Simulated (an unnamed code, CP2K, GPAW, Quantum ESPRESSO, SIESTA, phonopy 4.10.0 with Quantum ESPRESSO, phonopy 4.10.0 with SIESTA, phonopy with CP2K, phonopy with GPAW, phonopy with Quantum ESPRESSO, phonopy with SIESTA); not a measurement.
# Rb3SeI (Pm-3m): zone-centre modes from displaced atoms

Aim: the zone-centre modes of Rb3SeI (Pm-3m) from the forces on displaced atoms, in more than one program.

Program: Quantum ESPRESSO 7.5. Level of theory: DFT LDA, plane waves, GBRV ultrasoft pseudopotentials (first level). Results are calculated unless marked as measured.

Most raw output is cut from this account.

The structure was built from a prototype and need not be the compound's stable phase.

## (1) The structure

The structure is cubic, space group Pm-3m (No. 221). The conventional cell has a = 6.650 Å, b = 6.650 Å, c = 6.650 Å, α = 90.00°, β = 90.00°, γ = 90.00°. Nearest to I lie 12 Rb at 4.70 Å. Nearest to Se lie 6 Rb at 3.33 Å. Nearest to Rb lie 2 Se at 3.33 Å and 8 Rb at 4.70 Å and 4 I at 4.70 Å. Farther neighbours and most contacts between anions are not listed.

Structure file:

```cif
data_structure
_symmetry_space_group_name_H-M 'Pm-3m'
_symmetry_Int_Tables_number 221
_cell_length_a 6.6500
_cell_length_b 6.6500
_cell_length_c 6.6500
_cell_angle_alpha 90.000
_cell_angle_beta 90.000
_cell_angle_gamma 90.000
_cell_volume 294.08
loop_
_atom_site_label
_atom_site_type_symbol
_atom_site_symmetry_multiplicity
_atom_site_Wyckoff_symbol
_atom_site_fract_x
_atom_site_fract_y
_atom_site_fract_z
_atom_site_occupancy
I1 I 1 a 0.00000 0.00000 0.00000 1
Se1 Se 1 b 0.50000 0.50000 0.50000 1
Rb1 Rb 3 c 0.50000 0.50000 0.00000 1
```

## (2) A probe with smearing

A cheap run with smearing and empty bands tells whether the crystal has a gap, which sets the smearing width and the k meshes later on.

This step: DFT LDA, scalar-relativistic, plane waves, PAW; PAW set soft_1 (unnamed code).

Input file input.yaml:

```yaml
crystal:
  lattice:
    - [6.65, 0.0, 0.0]
    - [0.0, 6.65, 0.0]
    - [0.0, 0.0, 6.65]
  atoms:
    - { symbol: I, position: [0.0, 0.0, 0.0] }
    - { symbol: Se, position: [0.5, 0.5, 0.5] }
    - { symbol: Rb, position: [0.5, 0.5, 0.0] }
    - { symbol: Rb, position: [0.5, 0.0, 0.5] }
    - { symbol: Rb, position: [0.0, 0.5, 0.5] }
kpoints:
  mp_grid: { grid: [4, 4, 4] }
hamiltonian:
  xc: lda
  pseudopotentials: { kind: paw, paw: { folder: soft_1 }, xc_functional: pbe }
scf:
  occupations: { method: gaussian, width: 0.1 }
output:
  forces: true
  stress: true
  eigenvalues: true
```

Started as:

```sh
$ dft run input.yaml --threads 4 --pin off --max-ram 9216MiB --backend cpu --events-out ev --progress --plain --runs-dir out
```

The job ended after 1.8 s (4 threads of Arm Neoverse V2, shared host; peak memory 0.58 GiB; 6.6 s of CPU time).

Worked out from the results:

| Property | Result |
| --- | --- |
| pressure | -1.374 GPa |
| gap on the k-mesh | 1.122 eV |
| volume per atom | 58.82 Å³ |

A gap of 1.1 eV opens on this mesh, so the crystal is taken as an insulator; the start stands at -1.4 GPa.

## (3) The level's own cell, Quantum ESPRESSO LDA

A level has its own equilibrium cell, which is sought here; levels that aren't relaxed below take the first one's cell. Plane waves with GBRV ultrasoft potentials: the basis doesn't move with the atoms and converges with the cutoff.

This step: DFT LDA, plane waves, GBRV ultrasoft pseudopotentials (Quantum ESPRESSO 7.5).

Input file relax.py:

```python
import os
import numpy as np
from ase.io import read, write
from ase.calculators.espresso import Espresso, EspressoProfile
from ase.constraints import FixSymmetry
from ase.optimize import BFGS
from ase.filters import FrechetCellFilter

def calculator(label):
    return Espresso(profile=EspressoProfile(command='mpirun -n 4 pw.x -nk 4', pseudo_dir=os.path.abspath('pseudo')), directory=label,
                    pseudopotentials={'I': 'I.upf', 'Se': 'Se.upf', 'Rb': 'Rb.upf'}, kpts=(4, 4, 4),
                    input_data=dict(ecutwfc=54.0, ecutrho=324.0, occupations='smearing', smearing='gaussian', degauss=0.002, conv_thr=1e-10,
                                    mixing_beta=0.7, electron_maxstep=200, tprnfor=True, tstress=True, disk_io='none'))

atoms = read('POSCAR')
atoms.set_constraint(FixSymmetry(atoms, symprec=1e-3))
atoms.calc = calculator('relax')
opt = BFGS(FrechetCellFilter(atoms), trajectory='relax.traj')
if not opt.run(fmax=0.002, steps=80):
    raise RuntimeError('relaxation not converged')
print('cell', atoms.cell.cellpar().round(4), 'volume per atom', round(atoms.get_volume() / len(atoms), 4))
```

Input file POSCAR:

```
I  Se Rb
 1.0000000000000000
     6.6500000000000004    0.0000000000000000    0.0000000000000000
     0.0000000000000000    6.6500000000000004    0.0000000000000000
     0.0000000000000000    0.0000000000000000    6.6500000000000004
 I   Se  Rb 
   1   1   3
Direct
  0.0000000000000000  0.0000000000000000  0.0000000000000000
  0.5000000000000000  0.5000000000000000  0.5000000000000000
  0.5000000000000000  0.5000000000000000  0.0000000000000000
  0.5000000000000000  0.0000000000000000  0.5000000000000000
  0.0000000000000000  0.5000000000000000  0.5000000000000000
```

Started as:

```sh
$ python relax.py
```

Relaxation path:

```
step  energy less that of the first step (eV)  volume (Å³)
   1                                   0.0000       294.08
   2                                  -0.0110       292.80
   3                                  -0.2098       259.69
   4                                  -0.2244       246.49
   5                                  -0.2255       249.15
   6                                  -0.2255       249.01
```

```
conventional cell, symmetrised  before  after   change
                         a (Å)   6.650  6.291   -5.4 %
                         b (Å)   6.650  6.291   -5.4 %
                         c (Å)   6.650  6.291   -5.4 %
              volume (Å³/atom)   58.82  49.80  -15.3 %
```

The relaxed structure:

```xyz
5
Lattice="6.2913 0.0000 0.0000 0.0000 6.2913 0.0000 0.0000 0.0000 6.2913" Properties=species:S:1:pos:R:3 pbc="T T T"
I     0.0000    0.0000    0.0000
Se    3.1456    3.1456    3.1456
Rb    3.1456    3.1456    0.0000
Rb    3.1456    0.0000    3.1456
Rb    0.0000    3.1456    3.1456
```

Numbers from this step:

```yaml
volume_per_atom: 49.80 Å³
```

The cutoff is raised for this step, since the stress converges more slowly than the forces and a low one would shrink the cell.

## (4) Displaced cells, Quantum ESPRESSO LDA (own cell)

At the zone centre all cells move alike, so single atoms of the unit cell are moved, by 0.02 Å along the few directions that symmetry leaves unlike.

Input file forces.py:

```python
import os
import numpy as np
from ase.io import read, write
from ase.calculators.espresso import Espresso, EspressoProfile
from glob import glob

def calculator(label):
    return Espresso(profile=EspressoProfile(command='mpirun -n 4 pw.x -nk 4', pseudo_dir=os.path.abspath('pseudo')), directory=label,
                    pseudopotentials={'I': 'I.upf', 'Se': 'Se.upf', 'Rb': 'Rb.upf'}, kpts=(4, 4, 4),
                    input_data=dict(ecutwfc=40.0, ecutrho=240.0, occupations='smearing', smearing='gaussian', degauss=0.002, conv_thr=1e-10,
                                    mixing_beta=0.7, electron_maxstep=200, tprnfor=True, tstress=False, disk_io='none'))

forces = []
for name in sorted(glob('POSCAR-*')):
    atoms = read(name, format='vasp')
    atoms.calc = calculator(name.replace('POSCAR', 'disp'))
    forces.append(atoms.get_forces())
    print(name, 'energy', round(atoms.get_potential_energy(), 6), 'eV  largest force', round(float(abs(forces[-1]).max()), 5), 'eV/A', flush=True)
np.save('forces.npy', np.array(forces))
```

Input file POSCAR:

```
I  Se Rb
 1.0000000000000000
     6.2912955000000021    0.0000000000000000    0.0000000000000000
     0.0000000000000000    6.2912955000000021    0.0000000000000000
     0.0000000000000000    0.0000000000000000    6.2912955000000021
 I   Se  Rb 
   1   1   3
Direct
  0.0000000000000000  0.0000000000000000  0.0000000000000000
  0.5000000000000000  0.5000000000000000  0.5000000000000000
  0.5000000000000000  0.5000000000000000  0.0000000000000000
  0.5000000000000000  0.0000000000000000  0.5000000000000000
  0.0000000000000000  0.5000000000000000  0.5000000000000000
```

Input file displace.py:

```python
import phonopy
from phonopy.interface.calculator import read_crystal_structure, write_supercells_with_displacements

cell, info = read_crystal_structure('POSCAR', interface_mode='vasp')
ph = phonopy.Phonopy(cell, supercell_matrix=[1, 1, 1], primitive_matrix='P')
ph.generate_displacements(distance=0.02)
write_supercells_with_displacements('vasp', ph.supercell, ph.supercells_with_displacements)
ph.save('phonopy_disp.yaml')
print(len(ph.supercells_with_displacements), 'displaced supercells of', len(ph.supercell), 'atoms')
```

Started as:

```sh
$ python displace.py
$ python forces.py
```

The largest force components lie between 0.0059 and 0.071 eV/Å. The forces are taken at 40 Ry, well under the cutoff of the relaxation, so they carry a larger basis error.

## (5) Force constants by phonopy, Quantum ESPRESSO LDA (own cell)

Forces over shifts give the constants, symmetry fills in the rest, and the drift of the forces is removed so that the acoustic modes vanish at Γ.

Input file phonons.py:

```python
import numpy as np
import phonopy

ph = phonopy.load('phonopy_disp.yaml', produce_fc=False, is_nac=False)
f = np.load('forces.npy')
ph.forces = f - f.mean(axis=1, keepdims=True)
ph.produce_force_constants()
ph.symmetrize_force_constants()
ph.run_qpoints([[0, 0, 0]])
print('THz', np.round(ph.qpoints.frequencies[0], 3))
ph.set_irreps([0, 0, 0], degeneracy_tolerance=0.05)
ph.show_irreps()
```

Started as:

```sh
$ python phonons.py
```

Numbers from this step:

```
highest optical zone-centre mode (no LO-TO term) : 158.1 cm⁻¹
lowest optical zone-centre mode                  : -38.37 cm⁻¹
```

No LO-TO term; unit eigenvectors of the mass-weighted matrix. The modes at Γ (shares of kinetic energy by element, %) (negative means imaginary):

```
mode  frequency (cm⁻¹)  symmetry  I %  Se %  Rb %
   1             -38.4       T1u   53     1    47
   2             -38.4       T1u   53     1    47
   3             -38.4       T1u   53     1    47
   4             -28.9       T2u    0     0   100
   5             -28.9       T2u    0     0   100
   6             -28.9       T2u    0     0   100
   7               0.0       T1u   27    17    55
   8               0.0       T1u   27    17    55
   9               0.0       T1u   27    17    55
  10              45.0       T1u   20    37    43
  11              45.0       T1u   20    37    43
  12              45.0       T1u   20    37    43
  13             158.1       T1u    0    45    55
  14             158.1       T1u    0    45    55
  15             158.1       T1u    0    45    55
```

Displacements in mode 2 (-38.4 cm⁻¹), the largest set to 1:
```
I1   0.00 -0.13  1.00
Se2  0.00 -0.02  0.13
Rb3  0.00  0.11  0.02
Rb4  0.00  0.00 -0.81
Rb5  0.00  0.11 -0.81
```

Displacements in mode 4 (-28.9 cm⁻¹), the largest set to 1:
```
I1   0.00  0.00  0.00
Se2  0.00  0.00  0.00
Rb3  0.08  0.61  0.00
Rb4 -0.08  0.00  1.00
Rb5  0.00 -0.61 -1.00
```

The lowest optical mode at Γ is imaginary, 38i cm⁻¹.

## (6) The level's own cell, SIESTA LDA DZP

A level has its own equilibrium cell, which is sought here; levels that aren't relaxed below take the first one's cell. Strictly confined atomic orbitals (DZP) keep the basis small; forces then carry an error of the basis and a ripple from the real-space grid.

This step: DFT LDA, numerical atomic orbitals (DZP), PseudoDojo norm-conserving pseudopotentials converted to PSML (SIESTA 5.4.2).

Input file relax.py:

```python
import os
import numpy as np
from ase.io import read, write
from ase.units import Rydberg
from ase.calculators.siesta import Siesta
from ase.calculators.siesta.parameters import Species
from ase.constraints import FixSymmetry
from ase.optimize import BFGS
from ase.filters import FrechetCellFilter

def calculator(label):
    return Siesta(label='siesta', directory=label, command='mpirun -n 4 siesta < PREFIX.fdf > PREFIX.out', xc='PW92', basis_set='DZP',
                  energy_shift=0.005 * Rydberg, mesh_cutoff=800 * Rydberg, spin='non-polarized', pseudo_path=os.path.abspath('pseudo'), symlink_pseudos=True,
                  species=[Species(symbol=e, basis_set='DZP', pseudopotential=e + '.psml') for e in ['I', 'Se', 'Rb']],
                  fdf_arguments={'kgrid.MonkhorstPack': ['4 0 0 0.0', '0 4 0 0.0', '0 0 4 0.0'], 'SCF.DM.Tolerance': 1e-6, 'MaxSCFIterations': 200, 'SCF.MustConverge': True,
                                 'ElectronicTemperature': '0.01 eV', 'SCF.Mixer.Weight': 0.2, 'SCF.Mixer.History': 8, 'Diag.ParallelOverK': True,
                                 'Grid.CellSampling': ['0.5 0.5 0.0', '0.5 0.0 0.5', '0.0 0.5 0.5']})

atoms = read('POSCAR')
atoms.set_constraint(FixSymmetry(atoms, symprec=1e-3))
atoms.calc = calculator('relax')
opt = BFGS(FrechetCellFilter(atoms), trajectory='relax.traj')
if not opt.run(fmax=0.002, steps=80):
    raise RuntimeError('relaxation not converged')
print('cell', atoms.cell.cellpar().round(4), 'volume per atom', round(atoms.get_volume() / len(atoms), 4))
```

POSCAR is that of step 4.

Started as:

```sh
$ python relax.py
```

Step by step:

```
step  energy less that of the first step (eV)  volume (Å³)
   1                                   0.0000       249.01
   2                                  -0.0018       249.45
   3                                  -0.0246       260.77
   4                                  -0.0246       260.97
```

```
conventional cell, symmetrised  before  after  change
                         a (Å)   6.291  6.390  +1.6 %
                         b (Å)   6.291  6.390  +1.6 %
                         c (Å)   6.291  6.390  +1.6 %
              volume (Å³/atom)   49.80  52.19  +4.8 %
```

The relaxed structure:

```cif
data_structure
_symmetry_space_group_name_H-M 'P 1'
_symmetry_Int_Tables_number 1
_cell_length_a 6.3904
_cell_length_b 6.3904
_cell_length_c 6.3904
_cell_angle_alpha 90.000
_cell_angle_beta 90.000
_cell_angle_gamma 90.000
_cell_volume 260.97
loop_
_atom_site_label
_atom_site_type_symbol
_atom_site_fract_x
_atom_site_fract_y
_atom_site_fract_z
_atom_site_occupancy
I1 I 0.00000 0.00000 0.00000 1
Se2 Se 0.50000 0.50000 0.50000 1
Rb3 Rb 0.50000 0.50000 0.00000 1
Rb4 Rb 0.50000 0.00000 0.50000 1
Rb5 Rb 0.00000 0.50000 0.50000 1
```

Worked out from the results:

* volume per atom: 52.19 Å³

Its volume is 4.8 % above that of the first level, more than one functional should allow: the basis or the potentials of one of the two are at fault.

## (7) Displaced cells, SIESTA LDA DZP (own cell)

Input file forces.py:

```python
import os
import numpy as np
from ase.io import read, write
from ase.units import Rydberg
from ase.calculators.siesta import Siesta
from ase.calculators.siesta.parameters import Species
from glob import glob

def calculator(label):
    return Siesta(label='siesta', directory=label, command='mpirun -n 4 siesta < PREFIX.fdf > PREFIX.out', xc='PW92', basis_set='DZP',
                  energy_shift=0.005 * Rydberg, mesh_cutoff=800 * Rydberg, spin='non-polarized', pseudo_path=os.path.abspath('pseudo'), symlink_pseudos=True,
                  species=[Species(symbol=e, basis_set='DZP', pseudopotential=e + '.psml') for e in ['I', 'Se', 'Rb']],
                  fdf_arguments={'kgrid.MonkhorstPack': ['4 0 0 0.0', '0 4 0 0.0', '0 0 4 0.0'], 'SCF.DM.Tolerance': 1e-6, 'MaxSCFIterations': 200, 'SCF.MustConverge': True,
                                 'ElectronicTemperature': '0.01 eV', 'SCF.Mixer.Weight': 0.2, 'SCF.Mixer.History': 8, 'Diag.ParallelOverK': True,
                                 'Grid.CellSampling': ['0.5 0.5 0.0', '0.5 0.0 0.5', '0.0 0.5 0.5']})

forces = []
for name in sorted(glob('POSCAR-*')):
    atoms = read(name, format='vasp')
    atoms.calc = calculator(name.replace('POSCAR', 'disp'))
    forces.append(atoms.get_forces())
    print(name, 'energy', round(atoms.get_potential_energy(), 6), 'eV  largest force', round(float(abs(forces[-1]).max()), 5), 'eV/A', flush=True)
np.save('forces.npy', np.array(forces))
```

Input file POSCAR:

```
I  Se Rb
 1.0000000000000000
     6.3904483999999968    0.0000000000000000    0.0000000000000000
     0.0000000000000000    6.3904483999999968    0.0000000000000000
     0.0000000000000000    0.0000000000000000    6.3904483999999968
 I   Se  Rb 
   1   1   3
Direct
  0.0000000000000000  0.0000000000000000  0.0000000000000000
  0.5000000000000000  0.5000000000000000  0.5000000000000000
  0.5000000000000000  0.5000000000000000  0.0000000000000000
  0.5000000000000000  0.0000000000000000  0.5000000000000000
  0.0000000000000000  0.5000000000000000  0.5000000000000000
```

displace.py is that of step 4.

Started as:

```sh
$ python displace.py
$ python forces.py
```

Numbers from this step:

```yaml
net_force_left_over_by_displaced_cell: 1.00e-5, 1.00e-5, 1.00e-5 eV/Å
```

The largest force components lie between 0.0056 and 0.093 eV/Å.

## (8) Force constants by phonopy, SIESTA LDA DZP (own cell)

phonons.py is that of step 5.

Started as:

```sh
$ python phonons.py
```

Worked out from the results:

```yaml
highest_optical_zone_centre_mode_no_lo_to_term: 175.2 cm⁻¹
lowest_optical_zone_centre_mode: -54.21 cm⁻¹
```

No LO-TO term; unit eigenvectors of the mass-weighted matrix. Modes at Γ, with each element's share of the kinetic energy (negative means imaginary):

```
mode  frequency (cm⁻¹)  symmetry  I %  Se %  Rb %
   1             -54.2       T2u    0     0   100
   2             -54.2       T2u    0     0   100
   3             -54.2       T2u    0     0   100
   4             -31.7       T1u   59     0    41
   5             -31.7       T1u   59     0    41
   6             -31.7       T1u   59     0    41
   7               0.0       T1u   27    17    55
   8               0.0       T1u   27    17    55
   9               0.0       T1u   27    17    55
  10              54.4       T1u   13    34    53
  11              54.4       T1u   13    34    53
  12              54.4       T1u   13    34    53
  13             175.2       T1u    0    49    51
  14             175.2       T1u    0    49    51
  15             175.2       T1u    0    49    51
```

Displacements in mode 2 (-54.2 cm⁻¹), the largest set to 1:
```
I1   0.00  0.00  0.00
Se2  0.00  0.00  0.00
Rb3 -0.05  0.44  0.00
Rb4  0.05  0.00 -1.00
Rb5  0.00 -0.44  1.00
```

Displacements in mode 15 (175.2 cm⁻¹), the largest set to 1:
```
I1   0.00  0.01  0.00
Se2  0.00 -1.00 -0.56
Rb3  0.00 -0.03  0.55
Rb4  0.00  0.98 -0.02
Rb5  0.00 -0.03 -0.02
```

The highest optical mode goes from 158 cm⁻¹ in the first level to 175 cm⁻¹, in a cell 4.8 % larger.

## (9) The two compared: Quantum ESPRESSO LDA GBRV ultrasoft 40 (own cell) and SIESTA LDA DZP (own cell)

Both runs label their modes, so like is set beside like.

Worked out from the results:

```
root-mean-square difference : 16.32 cm⁻¹
largest difference          : 25.29 cm⁻¹
```

Optical modes, paired by symmetry label. Frequencies side by side, by row:

```
q (reciprocal lattice)  mode  Quantum ESPRESSO LDA GBRV ultrasoft 40 (own cell) (cm⁻¹)  SIESTA LDA DZP (own cell) (cm⁻¹)
                 0 0 0     1                                                    -38.37                            -31.72
                 0 0 0     2                                                    -38.37                            -31.72
                 0 0 0     3                                                    -38.37                            -31.72
                 0 0 0     4                                                    -28.92                            -54.21
                 0 0 0     5                                                    -28.92                            -54.21
                 0 0 0     6                                                    -28.92                            -54.21
                 0 0 0    10                                                     44.99                             54.36
                 0 0 0    11                                                     44.99                             54.36
                 0 0 0    12                                                     44.99                             54.36
                 0 0 0    13                                                     158.1                             175.2
                 0 0 0    14                                                     158.1                             175.2
                 0 0 0    15                                                     158.1                             175.2
```

The largest difference on the solved modes is 25.3 cm⁻¹, 16 % of the first level's highest frequency, on a mode that goes from 29i to 54i cm⁻¹.

(Continued in part 2 of 2.)

[Host names and launcher messages were left out of these logs when they were recorded.]

[Logs are printed without paths, hosts, clocks, repeated set-up lines and the standing remarks that a program may print on its own settings, such as how far it seeks lower states.]

[Hosts, paths, dates, database ids (printed as entryN), source tags and the programs' standing remarks are cut or masked in the printed files.]
